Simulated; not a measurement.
## Simulated STM of Ta(211)

Aim: Tersoff-Hamann images and vacuum spectra of Ta(211).

Calculated with an electronic-structure code; plane-wave DFT, PBE, built-in PAW, in the first sound run; inputs show where later runs differ.

## 1. The starting structure

The cell holds 7 atoms: 7 Ta. Its edges and angles: a = 2.867 Å, b = 4.681 Å, c = 25.108 Å, α = 90.0°, β = 90.0°, γ = 90.0°. Vacuum lies along c.

## 2. Relaxation

The structure is relaxed first, because levels and dipoles at a surface follow the positions of the outer atoms.

Contents of input.yaml:

```yaml
crystal:
  lattice:
    - [2.86654409, 0.0, 0.0]
    - [0.0, 4.68104689, 0.0]
    - [0.0, 0.0, 25.1078110486]
  atoms:
    - { symbol: Ta, position: [0.0, 0.5, 0.3385400656] }
    - { symbol: Ta, position: [0.33333333, 0.0, 0.3923600437] }
    - { symbol: Ta, position: [0.66666667, 0.5, 0.4461800219] }
    - { symbol: Ta, position: [0.0, 0.0, 0.5] }
    - { symbol: Ta, position: [0.33333333, 0.5, 0.5538199781] }
    - { symbol: Ta, position: [0.66666667, 0.0, 0.6076399563] }
    - { symbol: Ta, position: [0.0, 0.5, 0.6614599344] }
kpoints:
  mp_grid: { grid: [10, 6, 1] }
hamiltonian:
  xc: pbe
scf:
  occupations: { method: fermi_dirac, width: 0.1 }
  convergence: { dr2_threshold: 1.0e-08 }
efield:
  axis: 3
  dipole_correction: true
  ramp_position: 0.97
  ramp_width: 0.06
relax:
  f_tol: 0.015
  max_steps: 90
  constraints: [{ sites: [0, 1] }]
output:
  write_potential: true
  write_density: true
  volumetric_format: npy
```

Started as:

```console
dft run input.yaml --threads 2 --pin off --max-ram 3072MiB --backend cpu --events-out ev --progress --plain --runs-dir out
```

Numbers of over 12 decimals in the logs are rounded to 6 here.

The program printed:

```text
Engine: dft, aarch64-unknown-linux-gnu
Pseudopotentials: kind: paw
Pseudopotential: Ta, paw, valence charge 13, recommended cutoff 420 eV (normal), Ta.paw
Functional definition: PBE
  parameter kappa = 0.804
  parameter beta = 0.066725
  exchange = pbe_x(kappa = kappa, mu = beta*pi^2/3)
  correlation = pbe_c(beta = beta)
Crystal: 7 atoms, lattice volume = 336.907 Å³
Basis set: ecut = 420 eV, 6589 PW (Γ), exchange–correlation on 40×64×360 points (8 copies of the dense FFT grid, shifted against one another)
Bands: 55, of which v1, the nominal top of the filled ones, is band 46 counted from 1 (45 counted from 0)
Symmetry: 2 space group operations
k-points: 24 of 60 (time reversal used)
Non-local potential: Ta, projectors of the file, l = 0: 3, l = 1: 2, l = 2: 2, l = 3: 1
PAW form: soft (Blöchl's): semilocal exchange-correlation on the pseudo side does not see the compensation charge
PAW one-centre angular grid: Ta, 590 points (default); XC on 64 Gauss nodes
Initial density: superposition of atomic densities (neutral atoms: chi_scale 0, normalization atom), corrected by the library's trained network
Initial wavefunctions: pseudopotential atomic-orbital guess
Functional: x = pbe(κ = 0.804, μ = 0.219515), c = pbe(β = 0.066725)
SCF iter   1: F=—  HF=-69521.172008 eV  |F-HF|=—  |Δ(HF+E_count)|=         —  Δρ=5.13e-3  dr2=1.65e0  ethr=1.77e-3  p=0.000 e·Å  D=4.60e-14 V/Å  ΔV_dip=-0.00 eV  dr2_dipole=1.18e-6  V_vac-E_F(+/−)=4.25/4.25 eV  ⟨swp⟩=10.7  Hψ=6618  notcnv=0
efield: sawtooth ramp at fractional position 0.9700 (set: `efield.ramp_position`, or a place that a band, a saddle search or an elastic batch's reference lends), width 0.0600; the density the first Hamiltonian is built on has a dipole p = 0.000 e·Å; the dipole correction subtracts the counter field D = 4.60e-14 V/Å, which shifts the + side's vacuum level by -0.00 eV against the − side's; the planar-averaged density in the ramp window peaks in size at 3.1e-5 e/Å³
preconditioner: auto → LDOS  [metal: Δε(μ)=0.029 eV  Ē_g=3.533 eV  σ=0.100 eV  W_gap=0.07  n_scr=44 (ndim 8)  ℏωp=12.0 eV  f_vac=0.531  D(μ)=10.14/eV (n_scr^D=62)  β→1.0]
SCF iter   2: F=—  HF=-69521.109376 eV  |F-HF|=—  |Δ(HF+E_count)|=   6.26e-2  Δρ=1.97e-3  dr2=4.23e-2  ethr=1.77e-3  p=0.000 e·Å  D=2.36e-5 V/Å  ΔV_dip=-0.00 eV  dr2_dipole=2.77e-6  V_vac-E_F(+/−)=3.81/3.81 eV  ⟨swp⟩=3.2  Hψ=1733  notcnv=0
SCF iter   3: F=—  HF=-69521.112567 eV  |F-HF|=—  |Δ(HF+E_count)|=   3.19e-3  Δρ=4.60e-4  dr2=7.42e-3  ethr=4.65e-5  p=0.000 e·Å  D=4.74e-6 V/Å  ΔV_dip=-0.00 eV  dr2_dipole=2.22e-8  V_vac-E_F(+/−)=3.83/3.83 eV  ⟨swp⟩=2.0  Hψ=1777  notcnv=0
SCF iter   4: F=—  HF=-69521.112670 eV  |F-HF|=—  |Δ(HF+E_count)|=   1.04e-4  Δρ=1.89e-4  dr2=2.38e-4  ethr=8.15e-6  p=0.000 e·Å  D=2.06e-6 V/Å  ΔV_dip=-0.00 eV  dr2_dipole=6.30e-11  V_vac-E_F(+/−)=3.78/3.78 eV  ⟨swp⟩=2.0  Hψ=1627  notcnv=0
SCF iter   5: F=—  HF=-69521.112744 eV  |F-HF|=—  |Δ(HF+E_count)|=   7.34e-5  Δρ=7.47e-5  dr2=4.52e-5  ethr=2.62e-7  p=0.000 e·Å  D=6.82e-7 V/Å  ΔV_dip=-0.00 eV  dr2_dipole=5.17e-11  V_vac-E_F(+/−)=3.77/3.77 eV  ⟨swp⟩=3.3  Hψ=2672  notcnv=0
SCF iter   6: F=—  HF=-69521.112828 eV  |F-HF|=—  |Δ(HF+E_count)|=   8.47e-5  Δρ=3.16e-5  dr2=5.82e-6  ethr=4.97e-8  p=0.000 e·Å  D=3.17e-7 V/Å  ΔV_dip=-0.00 eV  dr2_dipole=4.46e-11  V_vac-E_F(+/−)=3.76/3.76 eV  ⟨swp⟩=2.2  Hψ=2127  notcnv=0
SCF iter   7: F=—  HF=-69521.112816 eV  |F-HF|=—  |Δ(HF+E_count)|=   1.22e-5  Δρ=7.44e-6  dr2=3.95e-7  ethr=6.39e-9  p=0.000 e·Å  D=3.77e-8 V/Å  ΔV_dip=-0.00 eV  dr2_dipole=4.49e-12  V_vac-E_F(+/−)=3.76/3.76 eV  ⟨swp⟩=2.2  Hψ=2159  notcnv=0
SCF iter   8: F=—  HF=-69521.112817 eV  |F-HF|=—  |Δ(HF+E_count)|=   3.37e-7  Δρ=2.46e-6  dr2=1.56e-8  ethr=4.34e-10  p=-0.000 e·Å  D=-3.19e-9 V/Å  ΔV_dip=0.00 eV  dr2_dipole=1.58e-12  V_vac-E_F(+/−)=3.76/3.76 eV  ⟨swp⟩=2.5  Hψ=1851  notcnv=0
SCF iter   9: F=-69521.112817 eV  HF=-69521.112817 eV  |F-HF|=2.85e-9  |Δ(HF+E_count)|=   5.92e-8  Δρ=7.33e-7  dr2=2.69e-9  ethr=1.10e-11  p=-0.000 e·Å  D=-1.61e-9 V/Å  ΔV_dip=0.00 eV  dr2_dipole=3.39e-13  V_vac-E_F(+/−)=3.76/3.76 eV  ⟨swp⟩=11.0  Hψ=9969  notcnv=0
SCF 1 converged in 9 iterations: F = -69521.112817 eV  dr2 = 2.69e-9
  greatest PAW one-centre occupation: 0.999 electrons in one spin orbital (limit 2), on the Ta atom at site 5 (counted from 0), in its partial waves of l = 0
relax step   1: F+E_penalty+E_count = -69521.11281665 eV  Δ(F+E_penalty+E_count) = +0.000e0 eV  max|allowed force component| = 1.087e0 eV/Å  Δτ_max = 0.0000 Å  (9 SCF iters, accepted)
Initial density: handed on by an earlier stage of this run
Initial wavefunctions: those handed on with the density
iter 1 solved again at ethr=1.96e-3 eV; its pass at ethr=3.10e-3 eV (dr2=1.78e0 eV) is discarded
SCF iter   1: F=—  HF=-69521.353062 eV  |F-HF|=—  |Δ(HF+E_count)|=         —  Δρ=1.04e-2  dr2=2.13e0  ethr=1.96e-3  p=0.000 e·Å  D=9.97e-8 V/Å  ΔV_dip=-0.00 eV  dr2_dipole=1.30e-1  V_vac-E_F(+/−)=3.78/3.78 eV  ⟨swp⟩=1.0  Hψ=4802  notcnv=0
efield: sawtooth ramp at fractional position 0.9700 (set: `efield.ramp_position`, or a place that a band, a saddle search or an elastic batch's reference lends), width 0.0600; the density the first Hamiltonian is built on has a dipole p = 0.000 e·Å; the dipole correction subtracts the counter field D = 9.97e-8 V/Å, which shifts the + side's vacuum level by -0.00 eV against the − side's; the planar-averaged density in the ramp window peaks in size at 3.4e-6 e/Å³
preconditioner: auto → LDOS  [metal: Δε(μ)=0.011 eV  Ē_g=3.569 eV  σ=0.100 eV  W_gap=0.03  n_scr=44 (ndim 8)  ℏωp=12.0 eV  f_vac=0.541  D(μ)=11.23/eV (n_scr^D=70)  β→1.0]
SCF iter   2: F=—  HF=-69521.252224 eV  |F-HF|=—  |Δ(HF+E_count)|=   1.01e-1  Δρ=5.73e-3  dr2=3.22e-1  ethr=1.96e-3  p=-0.001 e·Å  D=-7.10e-4 V/Å  ΔV_dip=0.02 eV  dr2_dipole=2.93e-3  V_vac-E_F(+/−)=3.81/3.79 eV  ⟨swp⟩=3.2  Hψ=2099  notcnv=0
SCF iter   3: F=—  HF=-69521.214250 eV  |F-HF|=—  |Δ(HF+E_count)|=   3.80e-2  Δρ=2.30e-3  dr2=5.75e-2  ethr=3.53e-4  p=-0.009 e·Å  D=-5.07e-3 V/Å  ΔV_dip=0.13 eV  dr2_dipole=1.40e-8  V_vac-E_F(+/−)=3.93/3.80 eV  ⟨swp⟩=2.8  Hψ=2630  notcnv=0  defer=1
SCF iter   4: F=—  HF=-69521.204887 eV  |F-HF|=—  |Δ(HF+E_count)|=   9.36e-3  Δρ=5.83e-4  dr2=5.87e-3  ethr=6.32e-5  p=-0.012 e·Å  D=-6.23e-3 V/Å  ΔV_dip=0.16 eV  dr2_dipole=4.91e-4  V_vac-E_F(+/−)=3.95/3.79 eV  ⟨swp⟩=2.0  Hψ=1915  notcnv=0  defer=1
[...]
SCF iter   8: F=—  HF=-69521.253427 eV  |F-HF|=—  |Δ(HF+E_count)|=   1.22e-5  Δρ=6.40e-6  dr2=8.83e-7  ethr=6.78e-9  p=-0.014 e·Å  D=-7.38e-3 V/Å  ΔV_dip=0.19 eV  dr2_dipole=3.76e-7  V_vac-E_F(+/−)=3.96/3.77 eV  ⟨swp⟩=2.0  Hψ=2005  notcnv=0  defer=1
SCF iter   9: F=—  HF=-69521.253427 eV  |F-HF|=—  |Δ(HF+E_count)|=   1.76e-7  Δρ=1.95e-6  dr2=5.79e-8  ethr=9.70e-10  p=-0.014 e·Å  D=-7.40e-3 V/Å  ΔV_dip=0.19 eV  dr2_dipole=6.22e-9  V_vac-E_F(+/−)=3.96/3.77 eV  ⟨swp⟩=2.0  Hψ=1622  notcnv=0  defer=1
SCF iter  10: F=-69521.253427 eV  HF=-69521.253427 eV  |F-HF|=9.60e-10  |Δ(HF+E_count)|=   3.64e-8  Δρ=7.71e-7  dr2=6.01e-9  ethr=1.10e-11  p=-0.014 e·Å  D=-7.41e-3 V/Å  ΔV_dip=0.19 eV  dr2_dipole=1.70e-9  V_vac-E_F(+/−)=3.96/3.77 eV  ⟨swp⟩=11.1  Hψ=10371  notcnv=0
SCF 3 converged in 10 iterations: F = -69521.253427 eV  dr2 = 6.01e-9
relax step   3: F+E_penalty+E_count = -69521.25342690 eV  Δ(F+E_penalty+E_count) = -4.856e-2 eV  max|allowed force component| = 2.913e-1 eV/Å  Δτ_max = 0.1687 Å  (10 SCF iters, accepted)
[...]
relax step   4: F+E_penalty+E_count = -69521.26936277 eV  Δ(F+E_penalty+E_count) = -1.594e-2 eV  max|allowed force component| = 6.520e-2 eV/Å  Δτ_max = 0.0918 Å  (10 SCF iters, accepted)
SCF iter   1: F=—  HF=-69521.269754 eV  |F-HF|=—  |Δ(HF+E_count)|=         —  Δρ=1.10e-3  dr2=2.22e-2  ethr=1.79e-3  p=-0.014 e·Å  D=-7.67e-3 V/Å  ΔV_dip=0.19 eV  dr2_dipole=6.91e-3  V_vac-E_F(+/−)=3.96/3.77 eV  ⟨swp⟩=2.6  Hψ=1913  notcnv=0  defer=1
efield: sawtooth ramp at fractional position 0.9700 (set: `efield.ramp_position`, or a place that a band, a saddle search or an elastic batch's reference lends), width 0.0600; the density the first Hamiltonian is built on has a dipole p = -0.014 e·Å; the dipole correction subtracts the counter field D = -7.67e-3 V/Å, which shifts the + side's vacuum level by +0.19 eV against the − side's; the planar-averaged density in the ramp window peaks in size at 3.9e-6 e/Å³
preconditioner: auto → LDOS  [metal: Δε(μ)=0.005 eV  Ē_g=3.561 eV  σ=0.100 eV  W_gap=0.01  n_scr=44 (ndim 8)  ℏωp=12.0 eV  f_vac=0.540  D(μ)=11.31/eV (n_scr^D=70)  β→1.0]
SCF iter   2: F=—  HF=-69521.270224 eV  |F-HF|=—  |Δ(HF+E_count)|=   4.70e-4  Δρ=2.67e-4  dr2=4.64e-4  ethr=2.44e-5  p=-0.014 e·Å  D=-7.61e-3 V/Å  ΔV_dip=0.19 eV  dr2_dipole=2.66e-5  V_vac-E_F(+/−)=3.96/3.77 eV  ⟨swp⟩=2.0  Hψ=1717  notcnv=0  defer=1
SCF iter   3: F=—  HF=-69521.270239 eV  |F-HF|=—  |Δ(HF+E_count)|=   1.52e-5  Δρ=1.34e-4  dr2=1.28e-4  ethr=5.10e-7  p=-0.015 e·Å  D=-7.94e-3 V/Å  ΔV_dip=0.20 eV  dr2_dipole=1.17e-6  V_vac-E_F(+/−)=3.97/3.77 eV  ⟨swp⟩=3.0  Hψ=2694  notcnv=0  defer=1
SCF iter   4: F=—  HF=-69521.270220 eV  |F-HF|=—  |Δ(HF+E_count)|=   1.94e-5  Δρ=3.42e-5  dr2=1.24e-5  ethr=1.41e-7  p=-0.015 e·Å  D=-8.01e-3 V/Å  ΔV_dip=0.20 eV  dr2_dipole=2.91e-7  V_vac-E_F(+/−)=3.97/3.77 eV  ⟨swp⟩=2.0  Hψ=2205  notcnv=0  defer=1
SCF iter   5: F=—  HF=-69521.270297 eV  |F-HF|=—  |Δ(HF+E_count)|=   7.77e-5  Δρ=1.22e-5  dr2=1.47e-6  ethr=1.37e-8  p=-0.015 e·Å  D=-8.15e-3 V/Å  ΔV_dip=0.20 eV  dr2_dipole=3.44e-8  V_vac-E_F(+/−)=3.97/3.77 eV  ⟨swp⟩=2.0  Hψ=1789  notcnv=0  defer=1
SCF iter   6: F=—  HF=-69521.270287 eV  |F-HF|=—  |Δ(HF+E_count)|=   1.04e-5  Δρ=4.17e-6  dr2=1.61e-7  ethr=1.62e-9  p=-0.015 e·Å  D=-8.18e-3 V/Å  ΔV_dip=0.21 eV  dr2_dipole=2.92e-9  V_vac-E_F(+/−)=3.98/3.77 eV  ⟨swp⟩=2.6  Hψ=2530  notcnv=0  defer=1
SCF iter   7: F=—  HF=-69521.270287 eV  |F-HF|=—  |Δ(HF+E_count)|=   1.05e-7  Δρ=1.50e-6  dr2=2.63e-8  ethr=1.76e-10  p=-0.015 e·Å  D=-8.21e-3 V/Å  ΔV_dip=0.21 eV  dr2_dipole=1.67e-9  V_vac-E_F(+/−)=3.98/3.77 eV  ⟨swp⟩=2.1  Hψ=2208  notcnv=0  defer=1
SCF iter   8: F=-69521.270287 eV  HF=-69521.270287 eV  |F-HF|=2.04e-9  |Δ(HF+E_count)|=   1.40e-8  Δρ=4.57e-7  dr2=1.51e-9  ethr=1.10e-11  p=-0.015 e·Å  D=-8.22e-3 V/Å  ΔV_dip=0.21 eV  dr2_dipole=1.75e-10  V_vac-E_F(+/−)=3.98/3.77 eV  ⟨swp⟩=10.8  Hψ=9966  notcnv=0
SCF 5 converged in 8 iterations: F = -69521.270287 eV  dr2 = 1.51e-9
relax step   5: F+E_penalty+E_count = -69521.27028719 eV  Δ(F+E_penalty+E_count) = -9.244e-4 eV  max|allowed force component| = 1.091e-2 eV/Å  Δτ_max = 0.0272 Å  (8 SCF iters, accepted)
NSCF: frozen V_eff on 24 k-points
the band table was solved once a step of the walk had ended and its energy, with any forces and stress, was formed, with the checks that follow a solve (6551 applications of the Hamiltonian). They found nothing against the state; the energy, forces and stress were not computed again (output.eigenvalues in the input reference)
WARN: The output density's exchange-correlation potential varies sharply where the density is thin. Do not read a vacuum level from v_tot or v_xc, or from such a field of the output density. On a cell that repeats whose density bears no net charge and no dipole along the vacuum's axis use v_es (v_loc + v_h of the components); under efield.dipole_correction with no amplitude use v_es + v_field, which holds any externa [...]
SCF converged after 8 iterations
Free energy (F): -69521.270287 eV
Harris-Foulkes:  -69521.270287 eV  (|F-HF|=2.04e-9)
Internal energy: -69520.908773 eV  (E = F + TS)
E sigma→0 (E₀):  -69521.089530 eV
Entropy (-TS):   -0.361514 eV (-51.645 meV/atom)
Fermi energy:    4.711667 eV
Dipole field:    D = -0.008206 V/Å  (p = -0.015278 e·Å, saw-weighted, corrected)
Work function:   Φ+ = 3.9765 eV   Φ− = 3.7704 eV
Levels:          The Fermi level and band energies are counted from a zero that moves with the ramp; work functions are not
--- Per-component energies (eV) ---
  E_band       = -2004.852727
  E_kinetic    = 2552.240132
  E_local      = -96447.151038  (includes V_loc(G=0)·N_el)
  E_nonlocal   = 105.195100
  E_hartree    = 46996.825583
  E_xc         = -1522.679899
  E_vxc        = -1419.586356  (∫ρ·V_xc dr)
  E_paw        = -58775.521146  (= ΣΔE_a)
  E_vpaw       = -789.160606  (= ΣTr[D̂ρ^β])
  E_aug_tail   = 0.000999  (compensation charges beyond the density's cutoff)
  E_efield     = 0.000063  (sawtooth field / dipole correction)
  E_vefield    = -0.045012  (∫n·V_field dr)
  E_ewald      = 37570.181433
  E_smearing   = -0.361514  (= −TS)
  E_closure    = -0.000000  (closes the sum)
  Σ components = -69521.270287   (vs F -69521.270287, Δ=0.00e0)
--- Forces (eV/Å), atoms counted from 1 ---
  atom   1  Ta    -0.16279627     0.00000000     0.79695399
  atom   2  Ta     0.16522801     0.00000000    -0.79893186
  atom   3  Ta     0.00057155     0.00000000    -0.00063777
  atom   4  Ta    -0.00084052     0.00000000     0.00273235
  atom   5  Ta    -0.00032327     0.00000000     0.00156341
  atom   6  Ta    -0.01091302     0.00000000    -0.00040817
  atom   7  Ta     0.00907381     0.00000000    -0.00129989
  max |Σ_I F_I| component: 2.79e-5 eV/Å
--- Band table (eV; the first three rows and the last of 24) ---
  k-point 0: bands = [... 42 lower, 4.1273, 4.5713, 4.5904, 4.9067, 5.0507, 5.0715, 5.2347, 5.3366, ... 5 higher]
  k-point 1: bands = [... 42 lower, 4.3435, 4.4358, 4.6402, 4.8947, 4.9941, 5.1242, 5.3175, 5.6423, ... 5 higher]
  k-point 2: bands = [... 42 lower, 4.2538, 4.5233, 4.6836, 4.7480, 4.8329, 5.1640, 5.2304, 5.9332, ... 5 higher]
  k-point 23: bands = [... 42 lower, 4.4473, 4.6831, 4.7377, 4.8755, 5.5325, 5.9002, 6.0722, 6.3311, ... 5 higher]
--- Relaxed structure (5 steps of the walk, 5 accepted, 0 SCFs on fresh bases) ---
  F+E_penalty+E_count = -69521.27028719 eV   max|allowed force component| = 1.091e-2 eV/Å
  atoms:
    - { symbol: Ta, position: [0.0, 0.5, 0.338540] }
    - { symbol: Ta, position: [0.33333333, 0.0, 0.392360] }
    - { symbol: Ta, position: [0.668907, 0.5, 0.442113] }
    - { symbol: Ta, position: [-0.00146096, 0.0, 0.498283] }
    - { symbol: Ta, position: [0.348535, 0.5, 0.551555] }
    - { symbol: Ta, position: [0.657415, 0.0, 0.607080] }
    - { symbol: Ta, position: [0.059651, 0.5, 0.653216] }
```

The job ended after 3.2 min (2 threads of Arm Neoverse N1, shared host; peak memory 0.68 GiB).

Relaxation path:

```tsv
step	energy less that of the first step (eV)	largest force component (eV/Å)
1	0.0000	1.0865
2	-0.0920	0.8358
3	-0.1406	0.2913
4	-0.1565	0.0652
5	-0.1575	0.0109
```

Forces are held to the 2 operations that the run works with; a distortion that breaks them can't arise in this run.

The atoms that moved most (Å):

```tsv
atom	dx	dy	dz	length
Ta7	0.171	0.000	-0.207	0.268
Ta3	0.006	0.000	-0.102	0.102
Ta5	0.044	0.000	-0.057	0.072
Ta4	-0.004	0.000	-0.043	0.043
Ta6	-0.027	0.000	-0.014	0.030
```

Final coordinates:

```cif
data_structure
_symmetry_space_group_name_H-M 'P 1'
_symmetry_Int_Tables_number 1
_cell_length_a 2.8665
_cell_length_b 4.6810
_cell_length_c 25.1078
_cell_angle_alpha 90.000
_cell_angle_beta 90.000
_cell_angle_gamma 90.000
_cell_volume 336.91
loop_
_atom_site_label
_atom_site_type_symbol
_atom_site_fract_x
_atom_site_fract_y
_atom_site_fract_z
_atom_site_occupancy
Ta1 Ta 0.00000 0.50000 0.33854 1
Ta2 Ta 0.33333 0.00000 0.39236 1
Ta3 Ta 0.66891 0.50000 0.44211 1
Ta4 Ta 0.99854 0.00000 0.49828 1
Ta5 Ta 0.34853 0.50000 0.55155 1
Ta6 Ta 0.65741 0.00000 0.60708 1
Ta7 Ta 0.05965 0.50000 0.65322 1
```

This step gave:

```
energy at zero smearing        : -69521.0895 eV
work function, upper face      : 3.976 eV
work function, lower face      : 3.770 eV
dipole along the normal        : -0.01528 e·Å
step between the vacuum levels : 0.2060 eV
```

The relaxation took 5 steps and lowered the energy by 0.16 eV; the largest force on the free atoms ends at 0.011 eV/Å.

The work function of the upper face is 3.98 eV.

(Part 1 of 3 ends here.)

[Logs are printed without paths, hosts, clocks, repeated set-up lines and the standing remarks that a program may print on its own settings, such as how far it seeks lower states.]

[Hosts, paths, dates, database ids (printed as entryN), source tags and the programs' standing remarks are cut or masked in the printed files.]
